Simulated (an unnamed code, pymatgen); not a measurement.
# An unknown phase: cell and symmetry from its lines

The list is the powder pattern of one crystalline phase, taken with neutrons of λ = 1.494 Å. It contains Ta and Cs. Its calculated density is 4.52 g/cm³.

Simulated with pymatgen: kinematic powder neutron diffraction, constant wavelength, bound coherent scattering lengths of natural elements, Lorentz factor 1/(sin² θ cos θ), nuclear scattering alone; no thermal factor. Listed are lines of intensity 2 or more between 2° and 35°.

2θ in degrees (relative intensity): 23.323 (24), 23.393 (8.8), 25.546 (38), 26.639 (100), 26.701 (52), 28.589 (2.8), 34.862 (23), 34.911 (8.3)

Q: What are the crystal system, the lattice parameters and the possible space groups?

The lines index on orthorhombic axes, where 1/d² = h²/a² + k²/b² + l²/c². Least squares over the listed lines gives 1/a² = 0.021899, 1/b² = 0.013701 and 1/c² = 0.018413 Å⁻².

| 2θ (°) | 1/d² obs | hkl | 1/d² calc |
| --- | --- | --- | --- |
| 23.323 | 0.07322 | 021 | 0.07322 |
| 23.393 | 0.07365 | 002 | 0.07365 |
| 25.546 | 0.08760 | 200 | 0.08760 |
| 26.639 | 0.09512 | 121 | 0.09512 |
| 26.701 | 0.09555 | 102 | 0.09555 |
| 28.589 | 0.10925 | 112 | 0.10925 |
| 34.862 | 0.16081 | 221 | 0.16081 |
| 34.911 | 0.16125 | 202 | 0.16125 |

Cell: a = 6.7575 Å, b = 8.5433 Å, c = 7.3695 Å; volume 425.4 Å³. The axes may be named in another order, which changes the symbols below.

In the true structure no condition holds for general hkl: the lattice is primitive. Further conditions: hk0: h+k=2n (conditions on zones mark glide planes, those on rows screw axes). Absences alone leave P2_1mn, Pm2_1n and Pmmn; intensities must choose among them. Among the listed lines only 121 and 102 break h+k=2n, so the primitive lattice rests on few lines. The listed lines don't settle it: they also obey conditions that the true group lacks (for one, 0kl: k=2n; h0l: l=2n), since the lines that break them are weak, overlapped or out of range. Groups such as Pbcn, Pbca, Pbcb, P2_1cn, Pmcn, Pbc2_1, Pbcm and P2_1ca, each with conditions of its own, can't be excluded from this list.

The cell's mass is ρV/1.6605 = 1159 u, which 2 × Cs3Ta (579.66 u each) matches.

Structure used (Cs3Ta, Pmmn (no. 59, origin choice 1)):

| site | atom | x | y | z |
| --- | --- | --- | --- | --- |
| 2a | Ta | 1/2 | 1/2 | 0.3305 |
| 2b | Cs | 0 | 1/2 | 0.6300 |
| 4e | Cs | 1/2 | 0.2540 | 0.8257 |

The structure is made up (other elements in a known structure type) and was relaxed with DFT (PBE) in that symmetry; it need not be stable.

Measured cost of the runs behind these results (Cs3Ta), all on 4 threads of AMD EPYC 7B13 (Zen 3), shared host:

| program | run | level | atoms | k-mesh | cutoff | wall time |
| --- | --- | --- | --- | --- | --- | --- |
| pymatgen | neutron powder pattern | – | – | – | – | 1.3 s |
| unnamed code | cell relaxation | PBE | 8 | 4×3×4 | 420 eV | 36 s |

[A formula made up here can match a known compound.]
